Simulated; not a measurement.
**5-layer 1T-SbSCl (AA) in a perpendicular field**

Aim: how the 5-layer 1T-SbSCl (AA) screens a field along its normal, and what the field does to its bands. A positive field points along +c.

Main program and level: unnamed code; plane-wave DFT, LDA, built-in PAW.

Most raw output is cut from this account.

### 1. The structure

The cell holds 15 atoms: 5 Cl, 5 Sb and 5 S. Its edges and angles: a = 3.980 Å, b = 3.980 Å, c = 82.555 Å, α = 90.0°, β = 90.0°, γ = 120.0°. Regions: layer 1: 1T-SbSCl, 3 atoms (1 Cl, 1 Sb and 1 S); layer 2: 1T-SbSCl, 3 atoms (1 Cl, 1 Sb and 1 S); layer 3: 1T-SbSCl, 3 atoms (1 Cl, 1 Sb and 1 S); layer 4: 1T-SbSCl, 3 atoms (1 Cl, 1 Sb and 1 S); layer 5: 1T-SbSCl, 3 atoms (1 Cl, 1 Sb and 1 S). Vacuum lies along c.

### 2. Relaxation

The starting cell is a guess, so the in-plane lattice and the atoms are relaxed first, with the slab cut off from its images along the normal.

Input file input.yaml:

```yaml
crystal:
  lattice:
    - [3.97975, 0.0, 0.0]
    - [-1.989875, 3.4465646007, 0.0]
    - [0.0, 0.0, 82.5547868689]
  atoms:
    - { symbol: Cl, position: [0.6666666667, 0.3333333333, 0.3440139703] }
    - { symbol: Sb, position: [0.0, 0.0, 0.3608462418] }
    - { symbol: S, position: [0.3333333333, 0.6666666667, 0.3768522523] }
    - { symbol: Cl, position: [0.6666666667, 0.3333333333, 0.4137974146] }
    - { symbol: Sb, position: [0.0, 0.0, 0.4306296861] }
    - { symbol: S, position: [0.3333333333, 0.6666666667, 0.4466356967] }
    - { symbol: Cl, position: [0.6666666667, 0.3333333333, 0.483580859] }
    - { symbol: Sb, position: [0.0, 0.0, 0.5004131304] }
    - { symbol: S, position: [0.3333333333, 0.6666666667, 0.516419141] }
    - { symbol: Cl, position: [0.6666666667, 0.3333333333, 0.5533643033] }
    - { symbol: Sb, position: [0.0, 0.0, 0.5701965747] }
    - { symbol: S, position: [0.3333333333, 0.6666666667, 0.5862025854] }
    - { symbol: Cl, position: [0.6666666667, 0.3333333333, 0.6231477477] }
    - { symbol: Sb, position: [0.0, 0.0, 0.6399800191] }
    - { symbol: S, position: [0.3333333333, 0.6666666667, 0.6559860297] }
  periodic: [true, true, false]
kpoints:
  mp_grid: { grid: [12, 12, 1] }
hamiltonian:
  xc: lda
scf:
  occupations: { method: fermi_dirac, width: 0.05 }
  convergence: { dr2_threshold: 1.0e-09 }
relax:
  f_tol: 0.004
  max_steps: 90
  cell: {}
output:
  write_potential: true
  write_density: true
  volumetric_format: npy
```

On the command line:

```sh
$ dft run input.yaml --threads 4 --pin off --max-ram 12288MiB --backend cpu --events-out ev --progress --plain --runs-dir out
```

It took 14 min on 4 threads of Arm Neoverse V1, shared host; peak memory 2.9 GiB.

The steps of the relaxation:

| step | energy less that of the first step (eV) | largest force component (eV/Å) | volume (Å³) |
| --- | --- | --- | --- |
| 1 | 0.0000 | 1.2896 | 1132.36 |
| 2 | -0.9134 | 0.1653 | 1126.61 |
| 3 | -0.9234 | 0.1535 | 1124.99 |
| 4 | -1.0430 | 0.0583 | 1100.76 |
| 5 | -1.1171 | 0.0627 | 1056.53 |
| 6 | -1.1202 | 0.0078 | 1060.63 |
| 7 | -1.1209 | 0.0104 | 1060.76 |
| 8 | -1.1215 | 0.0055 | 1059.39 |
| 9 | -1.1215 | 0.0009 | 1058.86 |
| 10* | -1.1183 | 0.0008 | 1058.86 |

Relaxation steps marked * repeat the geometry before them on a plane-wave basis chosen anew for their cell, so energy and pressure can jump there.

The run keeps the 6 symmetry operations that it works with, so distortions that break them were not tested.

| cell as run | before | after | change |
| --- | --- | --- | --- |
| a (Å) | 3.980 | 3.848 | -3.3 % |
| b (Å) | 3.980 | 3.848 | -3.3 % |

The atoms that moved most (Å, along periodic axes as changes of fractional coordinates times the final cell, across vacuum about the mean position):

| atom | dx | dy | dz | length |
| --- | --- | --- | --- | --- |
| Cl1 | 0.000 | 0.000 | -0.355 | 0.355 |
| Cl4 | 0.000 | 0.000 | -0.312 | 0.312 |
| S15 | 0.000 | 0.000 | 0.272 | 0.272 |
| Cl7 | 0.000 | 0.000 | -0.257 | 0.257 |
| S12 | 0.000 | 0.000 | 0.229 | 0.229 |
| Cl10 | 0.000 | 0.000 | -0.206 | 0.206 |
| Sb14 | 0.000 | 0.000 | 0.184 | 0.184 |
| S9 | 0.000 | 0.000 | 0.179 | 0.179 |

The relaxed structure:

```cif
data_structure
_symmetry_space_group_name_H-M 'P 1'
_symmetry_Int_Tables_number 1
_cell_length_a 3.8484
_cell_length_b 3.8484
_cell_length_c 82.5548
_cell_angle_alpha 90.000
_cell_angle_beta 90.000
_cell_angle_gamma 120.000
_cell_volume 1058.86
loop_
_atom_site_label
_atom_site_type_symbol
_atom_site_fract_x
_atom_site_fract_y
_atom_site_fract_z
_atom_site_occupancy
Cl1 Cl 0.66667 0.33333 0.33971 1
Sb2 Sb 0.00000 0.00000 0.36053 1
S3 S 0.33333 0.66667 0.37770 1
Cl4 Cl 0.66667 0.33333 0.41002 1
Sb5 Sb 0.00000 0.00000 0.43100 1
S6 S 0.33333 0.66667 0.44813 1
Cl7 Cl 0.66667 0.33333 0.48047 1
Sb8 Sb 0.00000 0.00000 0.50145 1
S9 S 0.33333 0.66667 0.51858 1
Cl10 Cl 0.66667 0.33333 0.55087 1
Sb11 Sb 0.00000 0.00000 0.57185 1
S12 S 0.33333 0.66667 0.58898 1
Cl13 Cl 0.66667 0.33333 0.62128 1
Sb14 Sb 0.00000 0.00000 0.64221 1
S15 S 0.33333 0.66667 0.65928 1
```

This step gave:

| Item | Value |
| --- | --- |
| energy at zero smearing | -41254.1147 eV |

The lattice constant a goes from 3.980 to 3.848 Å.

### 3. Single point, field 0, start network

A sawtooth potential applies the field, turning back in the middle of the vacuum. With the dipole correction the typed value is the field outside the slab. The induced dipole is small, so the SCF threshold is tight.

The cell differs from the one that the last finished run ended in (c 82.555 → 44.382 Å).

Input file input.yaml:

```yaml
crystal:
  lattice:
    - [3.8484314186, 0.0, 0.0]
    - [-1.9242157093, 3.3328393732, 0.0]
    - [0.0, 0.0, 44.382175976]
  atoms:
    - { symbol: Cl, position: [0.6666666667, 0.3333333333, 0.2027841088] }
    - { symbol: Sb, position: [0.0, 0.0, 0.2415176017] }
    - { symbol: S, position: [0.3333333333, 0.6666666667, 0.2734512862] }
    - { symbol: Cl, position: [0.6666666667, 0.3333333333, 0.3335683212] }
    - { symbol: Sb, position: [0.0, 0.0, 0.3725906013] }
    - { symbol: S, position: [0.3333333333, 0.6666666667, 0.4044591819] }
    - { symbol: Cl, position: [0.6666666667, 0.3333333333, 0.4646042487] }
    - { symbol: Sb, position: [0.0, 0.0, 0.5036379581] }
    - { symbol: S, position: [0.3333333333, 0.6666666667, 0.5355028133] }
    - { symbol: Cl, position: [0.6666666667, 0.3333333333, 0.595556277] }
    - { symbol: Sb, position: [0.0, 0.0, 0.6345814305] }
    - { symbol: S, position: [0.3333333333, 0.6666666667, 0.6664470962] }
    - { symbol: Cl, position: [0.6666666667, 0.3333333333, 0.7265370947] }
    - { symbol: Sb, position: [0.0, 0.0, 0.7654658308] }
    - { symbol: S, position: [0.3333333333, 0.6666666667, 0.7972158912] }
kpoints:
  mp_grid: { grid: [12, 12, 1] }
  band_path:
    path: [[0, 0, 0], [0.5, 0, 0], [0.33333333, 0.33333333, 0], [0, 0, 0]]
    npoints: 16
hamiltonian:
  xc: lda
scf:
  occupations: { method: fermi_dirac, width: 0.02585 }
  convergence: { dr2_threshold: 1.0e-10 }
efield:
  axis: 3
  dipole_correction: true
  ramp_position: 0.97
  ramp_width: 0.06
  amplitude: 0
output:
  dos: { projected: true, e_range: [-6, 5] }
  bader: true
  write_potential: true
  write_density: true
  volumetric_format: npy
  elf: true
```

It took 1.9 min on 4 threads; peak memory 2.5 GiB.

This step gave:

```yaml
energy_at_zero_smearing: -41254.1143 eV
dipole_along_the_normal: 0.1192 e·Å
gap_along_the_path: 0.08773 eV
smallest_direct_gap_along_the_path: 0.2645 eV
step_between_the_vacuum_levels: -1.682 eV
ionisation_energy_upper_face: 4.978 eV
electron_affinity_upper_face: 4.890 eV
ionisation_energy_lower_face: 6.660 eV
gap_the_smaller_of_path_and_mesh: 0.08773 eV
```

The electron's electrostatic potential energy less the Fermi level oscillates, so the rows of the table below give means over windows of 5.77 Å about each position, cut where the curve ends. Its maxima inside the range that stand out by 2 % of the span (Å: eV): 13.5: 1.60, 19.2: 1.26, 25.1: 0.927, 30.9: 0.604. Its minima: 11.2: -5.07, 17.0: -5.40, 22.9: -5.71, 28.7: -6.05, 34.5: -6.39.

Running mean over a fixed 2.5 Å (it still follows the layers) of the planar mean; the ramp of the sawtooth is left out. Table of electron's electrostatic potential energy less the Fermi level by z; means over each step:

| z (Å) | electron's electrostatic potential energy less the Fermi level (eV) |
| --- | --- |
| 6.44 | 4.91 |
| 12.21 | -1.82 |
| 17.98 | -2.14 |
| 23.75 | -2.47 |
| 29.52 | -2.80 |
| 35.29 | -1.77 |

The density of states has structure finer than the step of the table below, so its rows give means over 0.2 eV, whole bins alone (the curve runs from -6 to 1.99 eV). Peaks (eV: height): -4.24: 22.2, -3.55: 27.0, -3.46: 19.9, -3.16: 23.5, -2.80: 29.4, -2.39: 22.0, -1.84: 21.5.

Table of density of states by energy, zero at the Fermi level of the run, which the smearing sets inside the gap; means over each step:

| energy (eV) | density of states (states/eV a cell) |
| --- | --- |
| -5.8 | 4.95 |
| -5.6 | 7.77 |
| -5.4 | 6.73 |
| -5.2 | 10.3 |
| -5.0 | 10.7 |
| -4.8 | 12.7 |
| -4.6 | 12.1 |
| -4.4 | 11.6 |
| -4.2 | 13.3 |
| -4.0 | 11.8 |
| -3.8 | 13.3 |
| -3.6 | 15.7 |
| -3.4 | 15.9 |
| -3.2 | 15.9 |
| -3.0 | 12.1 |
| -2.8 | 16.8 |
| -2.6 | 10.3 |
| -2.4 | 14.0 |
| -2.2 | 9.27 |
| -2.0 | 9.64 |
| -1.8 | 12.7 |
| -1.6 | 4.84 |
| -1.4 | 6.25 |
| -1.2 | 6.25 |
| -1.0 | 4.90 |
| -0.8 | 7.73 |
| -0.6 | 4.44 |
| -0.4 | 5.19 |
| -0.2 | 3.22 |
| 0.0 | 0.632 |
| 0.2 | 0.223 |
| 0.4 | 0.385 |
| 0.6 | 0.793 |
| 0.8 | 2.40 |
| 1.0 | 3.12 |
| 1.2 | 4.41 |
| 1.4 | 5.61 |
| 1.6 | 8.60 |
| 1.8 | 7.93 |

Projected DOS per atom over height of the atomic layer and energy from the Fermi level. Layers: Cl Sb S Cl Sb S Cl Sb S Cl Sb S Cl Sb S from below.

Ten even steps from '0' (0.00 states/eV) to '9' (2.99 states/eV), each cell a mean:
```
010031031051041
000010020031051
000000000020031
000000000000020
000000000000000
001000000000000
223101000000000
112223112000000
000111223112000
000000101223112
709202000101223
605506202000001
502405507202000
401503505607202
522411502404607
522412411502606
322522522411402
221322522522311
222222322522522
111221221322522
000111221211221
000000111221221
```
Columns: height of the atomic layer (Å) from 9 to 35.4 (not evenly spaced); rows upwards: energy from the Fermi level (eV) from -5.96 to 1.96.

The electronic bands at the labelled points (eV, zero at the Fermi level of the run, which the smearing sets inside the gap):

| point | band 67 | band 68 | band 69 | band 70 | band 71 | band 72 | band 73 | band 74 |
| --- | --- | --- | --- | --- | --- | --- | --- | --- |
| Γ | -1.43 | -1.05 | -0.69 | -0.26 | 0.00 | 0.34 | 0.67 | 0.98 |
| halfway | -1.32 | -0.99 | -0.65 | -0.24 | 0.73 | 1.16 | 1.50 | 1.83 |
| M | -1.87 | -1.53 | -1.24 | -0.88 | 0.83 | 1.20 | 1.53 | 1.86 |
| halfway | -1.53 | -1.20 | -0.87 | -0.55 | 1.60 | 1.85 | 2.11 | 2.18 |
| K | -1.45 | -1.11 | -0.76 | -0.30 | 1.67 | 2.18 | 2.29 | 2.57 |
| halfway | -1.19 | -0.86 | -0.54 | -0.18 | 1.38 | 1.59 | 1.74 | 1.99 |
| Γ | -1.43 | -1.05 | -0.69 | -0.26 | 0.00 | 0.34 | 0.67 | 0.98 |

ELF in the ca plane at fractional y = 0.000, with atoms of Sb within 0.2 Å of it. It is the smooth field of the valence electrons, not physical close to the nuclei.

Ten even steps from '0' (0.00) to '9' (0.78), each cell a mean:
```
00000000000000003540003320000000354001332000
00000000000000112454334321000001245433432100
00000000000023443234444554200244324444455420
00000000000247887422235788510478742223578751
00000000000258999621136899611599962113689961
00000000000257998521136898510489852113689851
00000000000135775323345676400366532344567630
00000000000001222344444433100122234444443310
00000000000000002542124321000000254212432100
00000000000000004530003320000000453000332000
```
Columns run along c (16.0 Å, from fractional 0.08 to 0.44 of the cell), rows up along a (3.8 Å). Atoms in or near the plane, at fractional coordinates: Sb at (0.24, 0.00), Sb at (0.37, 0.00).

Valence density in the ca plane at fractional y = 0.000, with atoms of Sb within 0.2 Å of it. It is the smooth field of the valence electrons, not physical close to the nuclei.

Ten steps, logarithmic in the rise over the least value, from '0' (0 e/Å³) to '9' (18 e/Å³), each cell a mean:
```
00000000000000000000013798521000000001379852
00000000000000000000012455321000000001245532
00000000000000000001111222211100000111122221
00000000000000000011111111111110001111111111
00000000000000000012211001122110001221100112
00000000000000000011211111112110001121111111
00000000000000000001111111111100001111111111
00000000000000000000112333211000000011233321
00000000000000000000013577421000000001357742
00000000000000000000014799631000000001479963
```
Columns run along c (16.0 Å, from fractional 0.04 to 0.40 of the cell), rows up along a (3.8 Å). Atoms in or near the plane, at fractional coordinates: Sb at (0.24, 0.00), Sb at (0.37, 0.00).

Electrostatic potential energy in the ca plane at fractional y = 0.000, with atoms of Sb within 0.2 Å of it. With pseudopotentials it is smooth inside the atoms' cores, unlike the true potential.

Ten even steps from '0' (-26 eV) to '9' (8 eV), each cell a mean:
```
99999999999999998500001589999999850000058999
99999999999999998630003789999999863000378999
99999999999999999875457889999999987545788999
99999999999999988888888888999998888888888899
99999999999999988898888888999988889888888899
99999999999999988888888888999998888888888899
99999999999999999887678889999999888767788999
99999999999999998752125789999999875212578999
99999999999999998510002689999999861000168999
99999999999999998400000589999999840000058999
```
Columns run along c (16.0 Å, from fractional 0.08 to 0.44 of the cell; values clipped at the 3rd and 97th percentile), rows up along a (3.8 Å). Atoms in or near the plane, at fractional coordinates: Sb at (0.24, 0.00), Sb at (0.37, 0.00).

The gap is 0.09 eV, with the valence edge 4.98 eV and the conduction edge 4.89 eV under the upper vacuum level. Spin-orbit coupling, left out in this run, matters for the bands of elements this heavy.

### 4. Atoms held, field 0.1 V/Å

input.yaml: that of step 3 with these lines changed.

```diff
@@ -36,6 +36,4 @@
   ramp_width: 0.06
-  amplitude: 0
+  amplitude: 0.1
 output:
-  dos: { projected: true, e_range: [-6, 5] }
-  bader: true
   write_potential: true
@@ -43,2 +41 @@
   volumetric_format: npy
-  elf: true
```

Run time: 95 s. Hardware: 4 threads; peak memory 2.2 GiB.

The dipole is 0.310 e·Å, 0.190 e·Å from its value without field, and the gap 0.197 eV.

### 5. Single point, field -0.1 V/Å

input.yaml: that of step 4 with these lines changed.

```diff
@@ -36,3 +36,3 @@
   ramp_width: 0.06
-  amplitude: 0.1
+  amplitude: -0.1
 output:
```

Elapsed: 1.7 min, on 4 threads; peak memory 2.2 GiB.

The dipole is -0.0738 e·Å, -0.193 e·Å from its value without field.

### 6. Single point, field 0.2 V/Å

input.yaml: that of step 5 with these lines changed.

```diff
@@ -36,3 +36,3 @@
   ramp_width: 0.06
-  amplitude: -0.1
+  amplitude: 0.2
 output:
```

The job ended after 91 s (4 threads; peak memory 2.2 GiB; 6 min of CPU time).

The dipole is 0.485 e·Å, 0.366 e·Å from its value without field, and the gap 0.510 eV.

### 7. Atoms held, field -0.2 V/Å

input.yaml: that of step 6 with these lines changed.

```diff
@@ -36,3 +36,3 @@
   ramp_width: 0.06
-  amplitude: 0.2
+  amplitude: -0.2
 output:
```

It took 1.7 min on 4 threads; peak memory 2.2 GiB; 6.8 min of CPU time.

The dipole is -0.263 e·Å, -0.383 e·Å from its value without field.

### 8. Single point, field 0.35 V/Å

input.yaml: that of step 7 with these lines changed.

```diff
@@ -34,6 +34,8 @@
   dipole_correction: true
-  ramp_position: 0.97
-  ramp_width: 0.06
-  amplitude: -0.2
+  ramp_position: 0.9586
+  ramp_width: 0.0834
+  amplitude: 0.35
 output:
+  dos: { projected: true, e_range: [-6, 5] }
+  bader: true
   write_potential: true
@@ -41 +43,2 @@
   volumetric_format: npy
+  elf: true
```

The job ended after 1.9 min (4 threads; peak memory 2.5 GiB).

The dipole is 0.741 e·Å, 0.622 e·Å from its value without field, and the gap 0.982 eV.

### 9. Response, atoms held

This step: plane-wave DFT, LDA, built-in PAW; response to a field along the normal, atoms held.

The dipoles give the slope, and the difference of two potentials shows where the field is screened.

This step gave:

```yaml
equivalent_conductor_thickness_p_eps_0ae: 27.05 Å
distance_between_the_outer_atoms: 26.38 Å
```

The dipole of the cell by applied field:

| applied field (V/Å) | dipole of the cell (e·Å) |
| --- | --- |
| -0.200 | -0.263 |
| -0.100 | -0.0738 |
| 0.000 | 0.119 |
| 0.100 | 0.310 |
| 0.200 | 0.485 |
| 0.350 | 0.741 |

Local field over the applied field, running mean. From the potentials at -0.1 and 0.1 V/Å; running mean over 2.5 Å. The local field over applied field by z:

z (Å), local field over applied field and a bar:
```
        5      0.999 ##############################
        6      0.986 ##############################
        7      0.882 ##########################
        8      0.590 ##################
        9      0.259 ########
       10      0.079 ##
       11      0.032 #
       12      0.043 #
       13      0.077 ##
       14      0.076 ##
       15      0.040 #
       16      0.014 
       17      0.010 
       18      0.033 #
       19      0.062 ##
       20      0.058 #
       21      0.028 #
       22      0.010 
       23      0.012 
       24      0.040 #
       25      0.065 ##
       26      0.054 #
       27      0.024 
       28      0.010 
       29      0.018 
       30      0.059 #
       31      0.076 ##
       32      0.058 #
       33      0.036 #
       34      0.028 #
       35      0.107 ###
       36      0.398 ############
       37      0.742 ######################
       38      0.948 ############################
       39      0.994 ##############################
```

Electrons, planar mean, per unit field. Induced electron density against z:

| z (Å) | induced electron density (e/Å³ per V/Å) |
| --- | --- |
| 5 | 3.7e-6 |
| 6 | 5.3e-5 |
| 7 | 6.1e-4 |
| 8 | 0.00323 |
| 9 | 0.00115 |
| 10 | 2.0e-4 |
| 11 | 3.6e-4 |
| 12 | -4.0e-4 |
| 13 | -3.7e-4 |
| 14 | 5.0e-4 |
| 15 | 1.1e-4 |
| 16 | 2.1e-5 |
| 17 | 6.3e-5 |
| 18 | -2.3e-4 |
| 19 | -3.0e-4 |
| 20 | 4.2e-4 |
| 21 | 1.0e-4 |
| 22 | 2.5e-5 |
| 23 | -3.9e-5 |
| 24 | -2.8e-4 |
| 25 | -1.5e-4 |
| 26 | 3.8e-4 |
| 27 | 5.6e-5 |
| 28 | 8.8e-5 |
| 29 | -1.8e-4 |
| 30 | -4.9e-4 |
| 31 | 1.1e-4 |
| 32 | 4.8e-4 |
| 33 | -5.4e-4 |
| 34 | 9.0e-4 |
| 35 | -0.00146 |
| 36 | -0.00277 |
| 37 | -0.00170 |
| 38 | -2.4e-4 |
| 39 | -2.4e-5 |

The smaller of the gaps on the path and on the k-mesh, counted as 0 under 0.03 eV. The gap by applied field:

| applied field (V/Å) | gap (eV) |
| --- | --- |
| -0.200 | 0 |
| -0.100 | 0 |
| 0.000 | 0.0877 |
| 0.100 | 0.197 |
| 0.200 | 0.51 |
| 0.350 | 0.982 |

By hand: between -0.1 and 0.1 V/Å the dipole changes by 0.3835 e·Å, a slope of 1.918 e·Å²/V. A perfect conductor of thickness t has p = ε₀AEt, so t = 180.95 × 1.918 / 12.826 = 27.05 Å (e/ε₀ = 180.95 V·Å, A in Å²).

The induced dipole is that of a conductor 27.05 Å thick.

### 10. Relaxing in the field, field 0.1 V/Å

This step: plane-wave DFT, LDA, built-in PAW.

Now the atoms may follow the field. A weak field makes forces of meV/Å to tens of meV/Å, so the force tolerance is set well below the usual one.

input.yaml: that of step 8 with these lines changed.

```diff
@@ -23,5 +23,2 @@
   mp_grid: { grid: [12, 12, 1] }
-  band_path:
-    path: [[0, 0, 0], [0.5, 0, 0], [0.33333333, 0.33333333, 0], [0, 0, 0]]
-    npoints: 16
 hamiltonian:
@@ -34,8 +31,9 @@
   dipole_correction: true
-  ramp_position: 0.9586
-  ramp_width: 0.0834
-  amplitude: 0.35
+  ramp_position: 0.97
+  ramp_width: 0.06
+  amplitude: 0.1
+relax:
+  f_tol: 0.001
+  max_steps: 60
 output:
-  dos: { projected: true, e_range: [-6, 5] }
-  bader: true
   write_potential: true
@@ -43,2 +41 @@
   volumetric_format: npy
-  elf: true
```

The job ended after 2.1 min (4 threads; peak memory 1.6 GiB).

No atom moved by 0.005 Å in the relaxation.

Numbers from this step:

- energy at zero smearing: -41254.1363 eV
- dipole along the normal: 0.3112 e·Å

The relaxation took 3 steps and lowered the energy by 6.8e-5 eV; the largest force on the free atoms ends at 7.1e-4 eV/Å.

The dipole is 0.311 e·Å, 0.192 e·Å from its value without field, and the gap on the mesh 0.195 eV.

(Part 1 of 2 ends here.)

[Logs are printed without paths, hosts, clocks, repeated set-up lines and the standing remarks that a program may print on its own settings, such as how far it seeks lower states.]

[Hosts, paths, dates, database ids (printed as entryN), source tags and the programs' standing remarks are cut or masked in the printed files.]

[Maps of the electrostatic potential energy from the program leave out the sawtooth potential of an applied field or a dipole correction, so their vacuum need not be flat; planar profiles and work functions include it.]

[The density of states shown here was stored with 400 of the rows of the run's finer table, so its peaks can read low, often by over a quarter, or be missed, and its means over a window can be off by a tenth or more.]
